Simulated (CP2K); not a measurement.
**Near-edge X-ray absorption of 1,3,4-oxadiazole by TDDFT**

Where do the core excitations of 1,3,4-oxadiazole lie (C K and N K edges), and which settings decide that?

Method: linear-response TDDFT with core-valence separation, all-electron GAPW, in CP2K 2026.2.

This is a report of a sequence of runs, with most program output left out.

### Step 1. The structure

Bond lengths: C1–N2 1.312 Å, N2–N3 1.381 Å, N3–C4 1.312 Å, C1–O5 1.362 Å, C4–O5 1.362 Å, C1–H6 1.079 Å, C4–H7 1.079 Å. Angles: C1–N2–N3 106.0°, N2–C1–O5 113.4°, N2–C1–H6 129.0°, O5–C1–H6 117.6°, N2–N3–C4 106.0°, N3–C4–O5 113.4°, N3–C4–H7 129.0°, O5–C4–H7 117.6°, C1–O5–C4 101.1°.

### Step 2. Geometry

The start structure is a rough guess, built from the bonding pattern.

run.inp reads:

```
&GLOBAL
  PROJECT mol
  RUN_TYPE GEO_OPT
  PRINT_LEVEL LOW
  PREFERRED_DIAG_LIBRARY SCALAPACK
&END GLOBAL
&MOTION
  &GEO_OPT
    OPTIMIZER BFGS
    MAX_ITER 60
    MAX_FORCE 6.0E-4
    MAX_DR 6.0E-3
    RMS_DR 3.0E-3
  &END GEO_OPT
&END MOTION
&FORCE_EVAL
  &DFT
    BASIS_SET_FILE_NAME BASIS_MOLOPT_UZH
    POTENTIAL_FILE_NAME POTENTIAL_UZH
    CHARGE 0
    &MGRID
      CUTOFF 320
      REL_CUTOFF 40
    &END MGRID
    &SCF
      EPS_SCF 1.0E-6
      MAX_SCF 60
    &END SCF
    &XC
      &XC_FUNCTIONAL PBE
      &END XC_FUNCTIONAL
    &END XC
  &END DFT
  &SUBSYS
    &CELL
      ABC 12 12 12
      PERIODIC XYZ
    &END CELL
    &TOPOLOGY
      &CENTER_COORDINATES
      &END CENTER_COORDINATES
    &END TOPOLOGY
    &COORD
      C    -1.052200    0.103400    0.054600
      N    -0.644900   -1.072100    0.471900
      N     0.730200   -1.065400    0.345900
      C     1.043500    0.113600   -0.137600
      O    -0.036600    0.916200   -0.350500
      H    -2.057100    0.492200   -0.005300
      H     2.017000    0.512100   -0.378900
    &END COORD
    &KIND C
      BASIS_SET TZV2P-MOLOPT-PBE-GTH-q4
      POTENTIAL GTH-PBE-q4
    &END KIND
    &KIND N
      BASIS_SET TZV2P-MOLOPT-PBE-GTH-q5
      POTENTIAL GTH-PBE-q5
    &END KIND
    &KIND O
      BASIS_SET TZV2P-MOLOPT-PBE-GTH-q6
      POTENTIAL GTH-PBE-q6
    &END KIND
    &KIND H
      BASIS_SET TZV2P-MOLOPT-PBE-GTH-q1
      POTENTIAL GTH-PBE-q1
    &END KIND
  &END SUBSYS
&END FORCE_EVAL
```

Launch:

```
$ OMP_NUM_THREADS=2 cp2k.psmp -i run.inp -o run.out
```

Elapsed: 2.6 min, on 2 threads of Arm Neoverse V2, shared host; peak memory 0.98 GiB; 4.4 min of CPU time.

The optimisation converged. Bond lengths (Å): C1–N2 1.296, C1–O5 1.371, N2–N3 1.411, N3–C4 1.297, C4–O5 1.372, C–H 1.083.

### Step 3. C K edge, PBEh(45%), aug-cc-pVDZ

One atom of each bonding pattern is excited: C1 (bonded to N, O and H), counted 2 times.

run.inp reads:

```
&GLOBAL
  PROJECT mol
  RUN_TYPE ENERGY
  PRINT_LEVEL LOW
  PREFERRED_DIAG_LIBRARY SCALAPACK
&END GLOBAL
&FORCE_EVAL
  &DFT
    BASIS_SET_FILE_NAME EMSL_BASIS_SETS
    POTENTIAL_FILE_NAME POTENTIAL
    AUTO_BASIS RI_XAS MEDIUM
    CHARGE 0
    &MGRID
      CUTOFF 300
      REL_CUTOFF 50
      NGRIDS 5
    &END MGRID
    &QS
      METHOD GAPW
    &END QS
    &POISSON
      PERIODIC NONE
      PSOLVER WAVELET
    &END POISSON
    &SCF
      SCF_GUESS ATOMIC
      EPS_SCF 1.0E-07
      MAX_SCF 60
    &END SCF
    &XC
      &XC_FUNCTIONAL
        &HYB_GGA_XC_PBEH
          _BETA 0.45
        &END HYB_GGA_XC_PBEH
      &END XC_FUNCTIONAL
      &HF
        FRACTION 0.45
        &MEMORY
          MAX_MEMORY 3600
        &END MEMORY
      &END HF
    &END XC
    &XAS_TDP
      &DONOR_STATES
        DEFINE_EXCITED BY_INDEX
        ATOM_LIST 1
        STATE_TYPES 1s
        N_SEARCH 5
        LOCALIZE
      &END DONOR_STATES
      TAMM_DANCOFF T
      N_EXCITED 30
      GRID C 150 200
      &KERNEL
        RI_REGION 3
        &XC_FUNCTIONAL
          &HYB_GGA_XC_PBEH
            _BETA 0.45
          &END HYB_GGA_XC_PBEH
        &END XC_FUNCTIONAL
        &EXACT_EXCHANGE
          FRACTION 0.45
        &END EXACT_EXCHANGE
      &END KERNEL
    &END XAS_TDP
    &LOCALIZE
    &END LOCALIZE
  &END DFT
  &SUBSYS
    &CELL
      ABC 13 13 13
      PERIODIC NONE
    &END CELL
    &TOPOLOGY
      &CENTER_COORDINATES
      &END CENTER_COORDINATES
    &END TOPOLOGY
    &COORD
      C    -1.061512    0.092069    0.043949
      N    -0.657716   -1.064780    0.466743
      N     0.749179   -1.049427    0.357044
      C     1.052475    0.116237   -0.124295
      O    -0.039512    0.913760   -0.355484
      H    -2.073410    0.472132   -0.029204
      H     2.030496    0.520010   -0.358754
    &END COORD
    &KIND C
      BASIS_SET aug-cc-pVDZ
      POTENTIAL ALL
    &END KIND
    &KIND N
      BASIS_SET aug-cc-pVDZ
      POTENTIAL ALL
    &END KIND
    &KIND O
      BASIS_SET aug-cc-pVDZ
      POTENTIAL ALL
    &END KIND
    &KIND H
      BASIS_SET aug-cc-pVDZ
      POTENTIAL ALL
    &END KIND
  &END SUBSYS
&END FORCE_EVAL
```

Wall time 43 s (2 threads); peak memory 1.4 GiB.

133 basis functions. The leading line of an atom is its first one with 35 % of the strongest within 2.5 eV of its lowest line over the strength cut. The first lines with a strength over 0.0015, states within 0.01 eV together:

```
                              atom  energy (eV)  states  strength, one atom
C1 (bonded to N, O and H), 2 alike       282.97       1              0.0607
                                         286.80       1              0.0189
                                         287.36       1              0.0202
                                         288.01       1              0.0080
                                         288.45       1              0.0056
                                         288.97       1              0.0063
                                         289.51       1              0.0148
```

On this uncorrected scale the thresholds (GW2X ionisation energy less its shift, from the run below) lie at C1 289.1 eV; lines above them are discretised continuum.

Broadened with Gaussians of full width 0.5 eV, alike atoms added (oscillator strength per eV; rows of zeros left out):

```
E (eV)    sum
282.25  0.001
282.50  0.021
282.75  0.135
283.00  0.224
283.25  0.095
283.50  0.010
286.25  0.003
286.50  0.028
286.75  0.073
287.00  0.066
287.25  0.075
287.50  0.062
287.75  0.028
288.00  0.033
288.25  0.031
288.50  0.028
288.75  0.024
289.00  0.027
289.25  0.036
289.50  0.064
289.75  0.056
290.00  0.027
290.25  0.005
290.50  0.002
290.75  0.008
291.00  0.019
291.25  0.015
291.50  0.003
291.75  0.002
292.00  0.006
292.25  0.010
292.50  0.019
292.75  0.040
293.00  0.052
293.25  0.030
293.50  0.021
293.75  0.020
294.00  0.026
294.25  0.022
294.50  0.012
294.75  0.013
295.00  0.026
295.25  0.037
295.50  0.029
295.75  0.013
296.00  0.040
296.25  0.075
```

### Step 4. GW2X correction, C K edge

Changed: GW2X switched on. The orbitals of the earlier run with this functional and basis are copied in, so most of the SCF is skipped.

run.inp: that of step 3 with these lines changed.

```diff
@@ -25,3 +25,3 @@
     &SCF
-      SCF_GUESS ATOMIC
+      SCF_GUESS RESTART
       EPS_SCF 1.0E-07
@@ -64,2 +64,4 @@
       &END KERNEL
+      &GW2X
+      &END GW2X
     &END XAS_TDP
```

Run time: 13 s. Hardware: 2 threads; peak memory 1.4 GiB; 21 s of CPU time.

The closing ENERGY line (-260.633 Ha) differs from the SCF total energy (-261.847 Ha); it is printed after the GW2X step and isn't used here.

Against PBEh(45%) in aug-cc-pVDZ, the leading line moves by +6.18 eV, to 289.15 eV.

```
atom  GW2X shift (eV)  core ionisation energy (eV)  leading line (eV)  term value (eV)
  C1             6.18                       295.25             289.15             6.10
```

### Step 5. N K edge, PBEh(45%), aug-cc-pVDZ

One atom of each bonding pattern is excited: N2 (bonded to C and N), counted 2 times.

run.inp: that of step 4 with these lines changed.

```diff
@@ -45,3 +45,3 @@
         DEFINE_EXCITED BY_INDEX
-        ATOM_LIST 1
+        ATOM_LIST 2
         STATE_TYPES 1s
@@ -52,3 +52,3 @@
       N_EXCITED 30
-      GRID C 150 200
+      GRID N 150 200
       &KERNEL
@@ -64,4 +64,2 @@
       &END KERNEL
-      &GW2X
-      &END GW2X
     &END XAS_TDP
```

Elapsed: 12 s, on 2 threads; peak memory 1.4 GiB.

133 basis functions. The leading line of an atom is its first one with 35 % of the strongest within 2.5 eV of its lowest line over the strength cut. The first lines with a strength over 0.0015, states within 0.01 eV together:

```
                           atom  energy (eV)  states  strength, one atom
N2 (bonded to C and N), 2 alike       395.90       1              0.0540
                                      398.90       1              0.0024
                                      400.14       1              0.0388
                                      400.87       1              0.0019
                                      401.34       1              0.0029
                                      402.36       1              0.0078
                                      402.95       1              0.0035
```

On this uncorrected scale the thresholds (GW2X ionisation energy less its shift, from the run below) lie at N2 401.8 eV; lines above them are discretised continuum.

Broadened with Gaussians of full width 0.5 eV, alike atoms added (oscillator strength per eV; rows of zeros left out):

```
E (eV)    sum
395.25  0.002
395.50  0.034
395.75  0.158
396.00  0.181
396.25  0.052
396.50  0.004
398.50  0.002
398.75  0.007
399.00  0.008
399.25  0.002
399.50  0.002
399.75  0.028
400.00  0.121
400.25  0.131
400.50  0.038
400.75  0.009
401.00  0.011
401.25  0.016
401.50  0.012
401.75  0.003
402.00  0.007
402.25  0.026
402.50  0.025
402.75  0.015
403.00  0.019
403.25  0.014
403.50  0.014
403.75  0.016
404.00  0.017
404.25  0.027
404.50  0.028
404.75  0.020
405.00  0.022
405.25  0.031
405.50  0.016
405.75  0.004
406.00  0.005
406.25  0.007
406.50  0.014
406.75  0.033
407.00  0.040
407.25  0.038
407.50  0.019
407.75  0.006
408.00  0.020
408.25  0.043
408.50  0.025
408.75  0.013
409.00  0.034
409.25  0.041
```

### Step 6. GW2X correction, N K edge

Changed: GW2X switched on. The orbitals of the earlier run with this functional and basis are copied in, so most of the SCF is skipped.

run.inp: that of step 5 with these lines changed.

```diff
@@ -64,2 +64,4 @@
       &END KERNEL
+      &GW2X
+      &END GW2X
     &END XAS_TDP
```

Run time: 13 s. Hardware: 2 threads; peak memory 1.4 GiB.

The closing ENERGY line (-260.633 Ha) differs from the SCF total energy (-261.847 Ha); it is printed after the GW2X step and isn't used here.

Against PBEh(45%) in aug-cc-pVDZ, the leading line moves by +5.22 eV, to 401.12 eV.

```
atom  GW2X shift (eV)  core ionisation energy (eV)  leading line (eV)  term value (eV)
  N2             5.22                       406.99             401.12             5.87
```

### Step 7. Another functional, C K edge

Changed: functional from PBEh(45%) to PBE0.

run.inp: that of step 3 with these lines changed.

```diff
@@ -32,3 +32,2 @@
         &HYB_GGA_XC_PBEH
-          _BETA 0.45
         &END HYB_GGA_XC_PBEH
@@ -36,3 +35,3 @@
       &HF
-        FRACTION 0.45
+        FRACTION 0.25
         &MEMORY
@@ -57,3 +56,2 @@
           &HYB_GGA_XC_PBEH
-            _BETA 0.45
           &END HYB_GGA_XC_PBEH
@@ -61,3 +59,3 @@
         &EXACT_EXCHANGE
-          FRACTION 0.45
+          FRACTION 0.25
         &END EXACT_EXCHANGE
```

It took 39 s on 2 threads; peak memory 1.4 GiB; 63 s of CPU time.

Against PBEh(45%) in aug-cc-pVDZ, the leading line moves by -5.27 eV, to 277.70 eV; the strength of C1's goes from 0.0607 to 0.0477. The next line of C1 over the strength cut lies 2.13 eV higher, against 3.83.

### Step 8. Another functional, N K edge

Changed: functional from PBEh(45%) to BHandHLYP.

run.inp: that of step 5 with these lines changed.

```diff
@@ -25,3 +25,3 @@
     &SCF
-      SCF_GUESS RESTART
+      SCF_GUESS ATOMIC
       EPS_SCF 1.0E-07
@@ -31,8 +31,7 @@
       &XC_FUNCTIONAL
-        &HYB_GGA_XC_PBEH
-          _BETA 0.45
-        &END HYB_GGA_XC_PBEH
+        &HYB_GGA_XC_BHANDHLYP
+        &END HYB_GGA_XC_BHANDHLYP
       &END XC_FUNCTIONAL
       &HF
-        FRACTION 0.45
+        FRACTION 0.5
         &MEMORY
@@ -56,8 +55,7 @@
         &XC_FUNCTIONAL
-          &HYB_GGA_XC_PBEH
-            _BETA 0.45
-          &END HYB_GGA_XC_PBEH
+          &HYB_GGA_XC_BHANDHLYP
+          &END HYB_GGA_XC_BHANDHLYP
         &END XC_FUNCTIONAL
         &EXACT_EXCHANGE
-          FRACTION 0.45
+          FRACTION 0.5
         &END EXACT_EXCHANGE
```

Wall time 42 s (2 threads); peak memory 1.4 GiB; 68 s of CPU time.

Against PBEh(45%) in aug-cc-pVDZ, the leading line moves by +2.22 eV, to 398.12 eV; the strength of N2's goes from 0.0540 to 0.0566. The next line of N2 over the strength cut lies 3.41 eV higher, against 3.00.

### Step 9. GW2X on another functional, C K edge

Changed: functional from PBEh(45%) to PBE0 and GW2X switched on. The orbitals of the earlier run with this functional and basis are copied in, so most of the SCF is skipped.

run.inp: that of step 3 with these lines changed.

```diff
@@ -25,3 +25,3 @@
     &SCF
-      SCF_GUESS ATOMIC
+      SCF_GUESS RESTART
       EPS_SCF 1.0E-07
@@ -32,3 +32,2 @@
         &HYB_GGA_XC_PBEH
-          _BETA 0.45
         &END HYB_GGA_XC_PBEH
@@ -36,3 +35,3 @@
       &HF
-        FRACTION 0.45
+        FRACTION 0.25
         &MEMORY
@@ -57,3 +56,2 @@
           &HYB_GGA_XC_PBEH
-            _BETA 0.45
           &END HYB_GGA_XC_PBEH
@@ -61,5 +59,7 @@
         &EXACT_EXCHANGE
-          FRACTION 0.45
+          FRACTION 0.25
         &END EXACT_EXCHANGE
       &END KERNEL
+      &GW2X
+      &END GW2X
     &END XAS_TDP
```

Wall time 13 s (2 threads); peak memory 1.4 GiB; 20 s of CPU time.

The closing ENERGY line (-260.621 Ha) differs from the SCF total energy (-261.847 Ha); it is printed after the GW2X step and isn't used here.

Against PBEh(45%) in aug-cc-pVDZ, the leading line moves by +8.05 eV, to 291.02 eV. The next line of C1 over the strength cut lies 2.12 eV higher, against 3.83.

```
atom  GW2X shift (eV)  core ionisation energy (eV)  leading line (eV)  term value (eV)
  C1            13.32                       294.88             291.02             3.86
```

### Step 10. Another basis, N K edge

Changed: basis from aug-cc-pVDZ to pc-2.

run.inp: that of step 5 with these lines changed.

```diff
@@ -25,3 +25,3 @@
     &SCF
-      SCF_GUESS RESTART
+      SCF_GUESS ATOMIC
       EPS_SCF 1.0E-07
@@ -87,3 +87,3 @@
     &KIND C
-      BASIS_SET aug-cc-pVDZ
+      BASIS_SET pc-2
       POTENTIAL ALL
@@ -91,3 +91,3 @@
     &KIND N
-      BASIS_SET aug-cc-pVDZ
+      BASIS_SET pc-2
       POTENTIAL ALL
@@ -95,3 +95,3 @@
     &KIND O
-      BASIS_SET aug-cc-pVDZ
+      BASIS_SET pc-2
       POTENTIAL ALL
@@ -99,3 +99,3 @@
     &KIND H
-      BASIS_SET aug-cc-pVDZ
+      BASIS_SET pc-2
       POTENTIAL ALL
```

It took 50 s on 2 threads; peak memory 1.8 GiB; 84 s of CPU time.

Against PBEh(45%) in aug-cc-pVDZ, the leading line moves by -0.43 eV, to 395.47 eV; the strength of N2's goes from 0.0540 to 0.0570.

```
                           atom  energy (eV)  states  strength, one atom
N2 (bonded to C and N), 2 alike       395.47       1              0.0570
                                      398.49       1              0.0026
                                      399.77       1              0.0428
                                      400.73       1              0.0017
```

### Step 11. Another basis, C K edge

Changed: basis from aug-cc-pVDZ to pc-1.

run.inp: that of step 3 with these lines changed.

```diff
@@ -87,3 +87,3 @@
     &KIND C
-      BASIS_SET aug-cc-pVDZ
+      BASIS_SET pc-1
       POTENTIAL ALL
@@ -91,3 +91,3 @@
     &KIND N
-      BASIS_SET aug-cc-pVDZ
+      BASIS_SET pc-1
       POTENTIAL ALL
@@ -95,3 +95,3 @@
     &KIND O
-      BASIS_SET aug-cc-pVDZ
+      BASIS_SET pc-1
       POTENTIAL ALL
@@ -99,3 +99,3 @@
     &KIND H
-      BASIS_SET aug-cc-pVDZ
+      BASIS_SET pc-1
       POTENTIAL ALL
```

Wall time 29 s (2 threads); peak memory 1.2 GiB.

Against PBEh(45%) in aug-cc-pVDZ, the leading line moves by -0.31 eV, to 282.66 eV; the strength of C1's goes from 0.0607 to 0.0651. The next line of C1 over the strength cut lies 4.52 eV higher, against 3.83.

```
                              atom  energy (eV)  states  strength, one atom
C1 (bonded to N, O and H), 2 alike       282.66       1              0.0651
                                         287.18       1              0.0346
                                         287.59       1              0.0370
                                         289.62       1              0.0015
```

### Step 12. The C K edge level by level

```
           level  exact exchange (%)  C1 (eV)
            PBE0                  25   277.70
       PBEh(45%)                  45   282.97
     PBE0 + GW2X                  25   291.02
PBEh(45%) + GW2X                  45   289.15
```

Leading lines.

### Step 13. The N K edge level by level

```
           level  exact exchange (%)  N2 (eV)
       PBEh(45%)                  45   395.90
       BHandHLYP                  50   398.12
PBEh(45%) + GW2X                  45   401.12
```

Leading lines.

### Step 14. Results

```
C 1s ionisation energy, PBEh(45%) + GW2X  : C1 295.25 eV
N 1s ionisation energy, PBEh(45%) + GW2X  : N2 406.99 eV
C K edge, leading lines, PBEh(45%) + GW2X : C1 289.15 eV
N K edge, leading lines, PBEh(45%) + GW2X : N2 401.12 eV
```

What this shows: With GW2X the ionisation energy of C1 follows the functional less (294.88 and 295.25 eV) than the term value does (3.86 and 6.10 eV). At the C K edge the leading line of C1 moves from 277.7 eV (PBE0) to 283.0 eV (PBEh(45%)); with GW2X it lies at 291.0 eV (PBE0) and 289.1 eV (PBEh(45%)). At the N K edge the leading line of N2 moves from 395.9 eV (PBEh(45%)) to 398.1 eV (BHandHLYP); with GW2X it lies at 401.1 eV (PBEh(45%)). Lines are vertical, at one geometry, with no vibrational structure. GW2X ionisation energies and lines can be off by 1 to 2 eV either way, and a good line position may hide errors that cancel. These values hold no scalar relativity, about 0.1 eV for C 1s. Rydberg lines, and the discretised continuum above threshold, depend on the basis and the box.

[Logs are printed without paths, hosts, clocks, repeated set-up lines and the standing remarks that a program may print on its own settings, such as how far it seeks lower states.]

[Hosts, paths, dates, database ids (printed as entryN), source tags and the programs' standing remarks are cut or masked in the printed files.]
